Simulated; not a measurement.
## ZnO (P6_3mc):V_Zn, thermodynamic levels from a 72-atom cell

Wanted: the transition levels of a vacancy in ZnO (P6_3mc), from a cell of 72 host atoms with 1 Zn taken out.

Main program and level: unnamed code; place-levels on r2SCAN runs: charge-transition levels and formation energies with image-charge correction and potential alignment at the atomic sites; PAW set soft_1.

### Step 1. Starting point

The cell holds 71 atoms: 35 Zn and 36 O. Its edges and angles: a = 9.414 Å, b = 9.414 Å, c = 10.112 Å, α = 90.0°, β = 90.0°, γ = 120.0°. It derives from ZnO (space group P6_3mc). Nearest the centre at fractional (0.444, 0.556, 0.500): O11 at 1.91 Å, O42 at 1.91 Å, O35 at 1.91 Å, O39 at 1.92 Å, Zn44 at 3.11 Å, Zn13 at 3.11 Å, Zn37 at 3.11 Å, Zn9 at 3.11 Å.

Coordinates:

```xyz
71
Lattice="9.4135 0.0000 0.0000 -4.7068 8.1524 0.0000 0.0000 0.0000 10.1117" Properties=species:S:1:pos:R:3 pbc="T T T"
Zn    1.5689    0.9058    2.5300
Zn    0.0000    1.8116    0.0021
O     1.5689    0.9058    4.4486
O     0.0000    1.8116    1.9207
Zn    1.5689    0.9058    7.5859
Zn    0.0000    1.8116    5.0580
O     1.5689    0.9058    9.5044
O     0.0000    1.8116    6.9765
Zn    0.0000    3.6233    2.5300
Zn   -1.5689    4.5291    0.0021
O     0.0000    3.6233    4.4486
O    -1.5689    4.5291    1.9207
Zn    0.0000    3.6233    7.5859
Zn   -1.5689    4.5291    5.0580
O     0.0000    3.6233    9.5044
O    -1.5689    4.5291    6.9765
Zn   -1.5689    6.3407    2.5300
Zn   -3.1378    7.2466    0.0021
O    -1.5689    6.3407    4.4486
O    -3.1378    7.2466    1.9207
Zn   -1.5689    6.3407    7.5859
Zn   -3.1378    7.2466    5.0580
O    -1.5689    6.3407    9.5044
O    -3.1378    7.2466    6.9765
Zn    4.7068    0.9058    2.5300
Zn    3.1378    1.8116    0.0021
O     4.7068    0.9058    4.4486
O     3.1378    1.8116    1.9207
Zn    4.7068    0.9058    7.5859
Zn    3.1378    1.8116    5.0580
O     4.7068    0.9058    9.5044
O     3.1378    1.8116    6.9765
Zn    3.1378    3.6233    2.5300
Zn    1.5689    4.5291    0.0021
O     3.1378    3.6233    4.4486
O     1.5689    4.5291    1.9207
Zn    3.1378    3.6233    7.5859
O     3.1378    3.6233    9.5044
O     1.5689    4.5291    6.9765
Zn    1.5689    6.3407    2.5300
Zn    0.0000    7.2466    0.0021
O     1.5689    6.3407    4.4486
O     0.0000    7.2466    1.9207
Zn    1.5689    6.3407    7.5859
Zn    0.0000    7.2466    5.0580
O     1.5689    6.3407    9.5044
O     0.0000    7.2466    6.9765
Zn    7.8446    0.9058    2.5300
Zn    6.2757    1.8116    0.0021
O     7.8446    0.9058    4.4486
O     6.2757    1.8116    1.9207
Zn    7.8446    0.9058    7.5859
Zn    6.2757    1.8116    5.0580
O     7.8446    0.9058    9.5044
O     6.2757    1.8116    6.9765
Zn    6.2757    3.6233    2.5300
Zn    4.7068    4.5291    0.0021
O     6.2757    3.6233    4.4486
O     4.7068    4.5291    1.9207
Zn    6.2757    3.6233    7.5859
Zn    4.7068    4.5291    5.0580
O     6.2757    3.6233    9.5044
O     4.7068    4.5291    6.9765
Zn    4.7068    6.3407    2.5300
Zn    3.1378    7.2466    0.0021
O     4.7068    6.3407    4.4486
O     3.1378    7.2466    1.9207
Zn    4.7068    6.3407    7.5859
Zn    3.1378    7.2466    5.0580
O     4.7068    6.3407    9.5044
O     3.1378    7.2466    6.9765
```

Known beforehand: the electronic dielectric constant, (5.30, 5.30, 5.34), and the static one, (10.07, 10.07, 10.93), from a response run on this crystal (DFPT, PBEsol) at that run's own cell.

The relaxed host is scaled by −3.0 % along all axes; the dielectric constants are those of the unstrained host.

The cell's shortest repeat is 9.4 Å.

### Step 2. What was run first

Levels follow from differences of total energies between charge states, each relaxed by itself.

Random displacements of about 0.05 Å break the site symmetry at the start, so that the relaxation can reach a distorted minimum if there is one. Forces are taken at one point at (¼, ¼, ¼). The cell holds 2 electrons more than the neutral one, with a uniform background that keeps it neutral on the whole.

The sampling was tested on the host first: at the k-points planned (1x1x1 shifted 0.25 0.25 0.25) its energy lies -0.008 eV an atom from the dense-mesh value, under the bound of 0.02 eV set for this test; that bounds the host's error, not the defect's.

One state's input; the others differ in charge, spin, start and seed, and in occupations where the table says so.

File qm2.relax/input.yaml:

```yaml
crystal:
  lattice:
    - [3.13784863, 0.0, 0.0]
    - [-1.56892431, 2.71745663, 0.0]
    - [0.0, 0.0, 5.05584225]
  atoms:
    - { symbol: Zn, position: [0.66666667, 0.33333333, 0.50041752] }
    - { symbol: Zn, position: [0.33333333, 0.66666667, 0.00041752] }
    - { symbol: O, position: [0.66666667, 0.33333333, 0.87989248] }
    - { symbol: O, position: [0.33333333, 0.66666667, 0.37989248] }
  supercell: [3, 3, 2]
  defects: [{ vacancy: 37 }]
total_charge: -2
basis:
  ecutwfc: 500
  xc_grid: 2
hamiltonian:
  xc: r2scan
  pseudopotentials: { kind: paw, paw: { folder: soft_1 } }
kpoints:
  mp_grid: { grid: [1, 1, 1], shift: [0.25, 0.25, 0.25] }
scf:
  occupations: { method: fixed }
  max_iter: 100
output:
  forces: true
  charged_corrections: { epsilon: [5.3, 5.3, 5.34], static_epsilon: [10.07, 10.07, 10.93] }
relax:
  f_tol: 0.02
  max_steps: 80
  random_displacement: { amplitude: 0.05, seed: 398 }
checkpoint:
  write: "../qm2.relax.run"
  compress: false
  write_wavefunctions: true
  write_every: 100000
```

Launch:

```console
$ dft run input.yaml --threads 4 --pin off --max-ram 15073MiB --backend cpu --events-out ev --progress --plain --runs-dir out
```

Defect states can disperse in a cell of this size, so the energy is taken again at a 2×2×2 shifted mesh, on the relaxed structure.

The run of this state that the levels use, under r2SCAN:

File qm2.point/input.yaml:

```yaml
crystal:
  checkpoint: "../qm2.relax.run"
  host: checkpoint
total_charge: -2
basis:
  ecutwfc: 500
  xc_grid: 2
hamiltonian:
  xc: r2scan
  pseudopotentials: { kind: paw, paw: { folder: soft_1 } }
kpoints:
  mp_grid: { grid: [2, 2, 2], shift: [0.5, 0.5, 0.5] }
scf:
  occupations: { method: fermi_dirac, width: 0.01 }
  max_iter: 100
output:
  forces: true
  eigenvalues: true
  charged_corrections:
    epsilon: [5.3, 5.3, 5.34]
    static_epsilon: [10.07, 10.07, 10.93]
    defect_position: [0.444444, 0.555556, 0.500209]
  eigenstates: { localisation: true }
  populations: true
checkpoint:
  read: "../qm2.relax.run"
  write: "../qm2.point.run"
  compress: false
  write_wavefunctions: false
  write_every: 100000
```

Relaxations under r2SCAN at one point at (¼, ¼, ¼); times on 4 threads of Arm Neoverse V2, shared host:

```
charge  moment (μB)  occupations    outcome  steps  largest displacement against the far atoms (Å)     time
    −2            0        fixed  converged      5                                            0.18  2.5 min
    −1            1        fixed  converged      6                                            0.15  8.3 min
     0            0        fixed  converged      6                                            0.14  4.1 min
    +1            1        fixed  converged      9                                            0.15   11 min
     0            2        fixed  converged      6                                            0.16  8.7 min
```

Single points under r2SCAN at a 2×2×2 shifted mesh; times on 4 threads of Arm Neoverse V2, shared host:

```
charge  moment (μB)  occupations    outcome     time
    −2            0  fermi-dirac  converged  2.4 min
    −1            1  fermi-dirac  converged  9.5 min
     0            0  fermi-dirac  converged  4.2 min
    +1            1  fermi-dirac  converged  7.2 min
     0            2  fermi-dirac  converged  7.9 min
```

Distances (Å) from the ideal centre to the nearest atoms after relaxation with r2SCAN:

```
charge  moment (μB)      1.      2.      3.      4.       5.       6.
    −2            0  O 1.88  O 1.89  O 1.89  O 1.93  Zn 2.97  Zn 2.97
    −1            1  O 1.87  O 1.90  O 1.90  O 1.90  Zn 2.98  Zn 2.98
     0            0  O 1.84  O 1.88  O 1.91  O 1.93  Zn 2.98  Zn 2.98
     0            2  O 1.83  O 1.87  O 1.89  O 1.91  Zn 2.96  Zn 2.99
    +1            1  O 1.83  O 1.87  O 1.90  O 1.91  Zn 2.97  Zn 2.99
```

### Step 3. Levels against the band edges, r2SCAN

A charged cell interacts with its images and the background, and its potential has another zero than the host's. place-levels removes the first by a point-charge model, screened by the static dielectric constant since the ions have relaxed around the charge, and the second by comparing potentials at atoms far from the defect.

The host is a run of the defect-free crystal in the same cutoffs, grids and k-points, so that basis and sampling errors cancel in part in the differences. The host is run in a cell of 8 atoms on a matching mesh. Its band edges are searched through the zone by a band path, so the gap is smaller than, or equal to, that on the mesh. Chemical potentials are energies per atom of Zn (hcp), run with the same functional and cutoff.

File levels.point.yaml:

```yaml
host:
  run: host.point.run
states: [qm2.point.run, qm1_M1.point.run, q0.point.run, qp1_M1.point.run, q0_M2.point.run]
geometry_from:
  qm2.point.run: qm2.relax.run
  qm1_M1.point.run: qm1_M1.relax.run
  q0.point.run: q0.relax.run
  qp1_M1.point.run: qp1_M1.relax.run
  q0_M2.point.run: q0_M2.relax.run
  host.point.run: host.relax.run
chemical_potentials:
  Zn:
    energy: -3325.676395
    dataset: "<sha256 of the dataset>"
epsilon: [5.3, 5.3, 5.34]
static_epsilon: [10.07, 10.07, 10.93]
vertical:
  - { from: qm2.point.run, to: qm2.point_neutral.run }
  - { from: qm1_M1.point.run, to: qm1_M1.point_neutral.run }
  - { from: qp1_M1.point.run, to: qp1_M1.point_neutral.run }
```

Launch:

```console
$ dft place-levels levels.point.yaml -- --threads 4 --pin off --max-ram 15073MiB
```

Numbers of over 12 decimals in the logs are rounded to 6 here.

The log of the run:

```text
[... repeated set-up lines and file paths are left out, and long positions are rounded to six places ...]
(+1/0) 0.000 eV above the valence edge (-0.196 eV without the band-filling correction), 1.363 eV under the conduction edge
(0/-1) 0.148 eV above the valence edge, 1.215 eV under the conduction edge
(-1/-2) 0.630 eV above the valence edge, 0.733 eV under the conduction edge
formation energy of charge +1: +5.598 eV with the Fermi level at the valence edge
formation energy of charge 0: +5.598 eV with the Fermi level at the valence edge
formation energy of charge -1: +5.746 eV with the Fermi level at the valence edge
formation energy of charge -2: +6.377 eV with the Fermi level at the valence edge
vertical -2 to 0: no energy, since no alignment is typed
  the change from vertical[0].from (qm2.point.run) to vertical[0].to (qm2.point_neutral.run): by its potential at epsilon [5.3, 5.3, 5.34] it stands at 0.483 0.517 0.490, with an rms radius of about 4.1 Å (2.4 2.4 2.3 Å across the planes of the cell's [...]
vertical -1 to 0: no energy, since no alignment is typed
  the change from vertical[1].from (qm1_M1.point.run) to vertical[1].to (qm1_M1.point_neutral.run): by its potential at epsilon [5.3, 5.3, 5.34] it stands at 0.444 0.553 0.601, with an rms radius of about 4.9 Å (2.7 2.7 3.1 Å across the planes of the cell's [...]
vertical +1 to 0: no energy, since no alignment is typed
  the change from vertical[2].from (qp1_M1.point.run) to vertical[2].to (qp1_M1.point_neutral.run): by its spins about the atoms it stands at 0.493 0.520 0.457, with an rms radius of about 2.5 Å (1.5 1.5 1.4 Å across the planes of the cell's vectors); [...]
  edges by r2scan, gap 1.363 eV; the host is sampled to repeats of 18.83 Å
  the defect's cells are sampled to repeats of 18.83 Å, like sampling
  charge +1: -136890.9211 eV with its correction of -0.342 eV, at epsilon [10.07, 10.07, 10.93], aligned at sites: -0.5581 eV, mean over 33 atomic sites at or beyond 4.71 Å from the defect at [0.4444, 0.5556, 0.5002], with +0.000000 for the charge's moments [...]
  states[3] (qp1_M1.point.run): levels filled in part (TS 0.005 eV): its energy is of no whole electron's
  charge 0: +0.000 eV for its dipole among its images, +0.010 omitted
  charge -1: -136874.2065 eV with its correction of +0.570 eV, at epsilon [10.07, 10.07, 10.93], aligned at sites: -0.3545 eV, mean over 33 atomic sites at or beyond 4.71 Å from the defect at [0.4444, 0.5556, 0.5002], with -0.012868 for the charge's moments [...]
  states[1] (qm1_M1.point.run): levels filled in part (TS 0.005 eV): its energy is of no whole electron's
  charge -2: -136865.1951 eV with its correction of +1.434 eV, at epsilon [10.07, 10.07, 10.93], aligned at sites: -0.2853 eV, mean over 33 atomic sites at or beyond 4.71 Å from the defect at [0.4444, 0.5556, 0.5002], with +0.000000 for the charge's moments [...]
  charge 0: states[2] (q0.point.run) stands 0.025 eV higher, with a moment of 0.00 μB against 2.00
  states[2] (q0.point.run): levels filled in part (TS 0.013 eV): its energy is of no whole electron's
  of states[3] (qp1_M1.point.run): it parts from the run at its places by a charge that spreads by about 1.5 Å along one vector (1.4 Å or more is wide), by the spins about the atoms, where the cell does not tell a trapped carrier from a band state. [...]
  of states[4] (q0_M2.point.run): its displacements don't fall off away from the defect: farther atoms stand 0.029 Å off the host's places. [...]
  of states[1] (qm1_M1.point.run): it parts from the run at its places by a charge that spreads by about 2.7 Å along one vector (1.4 Å or more is wide), by its potential at epsilon [5.3, 5.3, 5.34], taken for that of held ions (one typed too small widens it), [...]
  of states[0] (qm2.point.run): it parts from the run at its places by a charge that spreads by about 2.4 Å along one vector (1.4 Å or more is wide), by its potential at epsilon [5.3, 5.3, 5.34], taken for that of held ions (one typed too small widens it), [...]
  of vertical[0].from (qm2.point.run): it parts from the run at its places by a charge that spreads by about 2.4 Å along one vector (1.4 Å or more is wide), by its potential at epsilon [5.3, 5.3, 5.34], taken for that of held ions (one typed too small widens [...]
  vertical[0].to (qm2.point_neutral.run): levels filled in part (TS 0.012 eV): its energy is of no whole electron's
  vertical[1].from (qm1_M1.point.run): levels filled in part (TS 0.005 eV): its energy is of no whole electron's
  of vertical[1].from (qm1_M1.point.run): stability_check_not_made; [...]
  vertical[1].to (qm1_M1.point_neutral.run): levels filled in part (TS 0.013 eV): its energy is of no whole electron's
  vertical[2].from (qp1_M1.point.run): levels filled in part (TS 0.005 eV): its energy is of no whole electron's
  of vertical[2].from (qp1_M1.point.run): its displacements don't fall off away from the defect: farther atoms stand 0.028 Å off the host's places. [...]
  vertical[2].to (qp1_M1.point_neutral.run): levels filled in part (TS 0.013 eV): its energy is of no whole electron's
  of vertical[2].to (qp1_M1.point_neutral.run): its displacements don't fall off away from the defect: farther atoms stand 0.028 Å off the host's places. [...]
```

It took 0.49 s on 4 threads of Arm Neoverse V2, shared host.

(Part 1 of 2 ends here.)

[Logs are printed without paths, hosts, clocks, repeated set-up lines and the standing remarks that a program may print on its own settings, such as how far it seeks lower states.]

[Hosts, paths, dates, database ids (printed as entryN), source tags and the programs' standing remarks are cut or masked in the printed files.]

[Where a table of states has a column of steps, it counts the stored structures, which are thinned; the runs took as many ionic steps or more.]

[A defect's name tells the site on which it was built; relaxed atoms can leave that site.]

[For some hosts the program warned that the k-mesh of the response run may be too coarse for force constants and the static dielectric constant; such warnings are not shown here.]
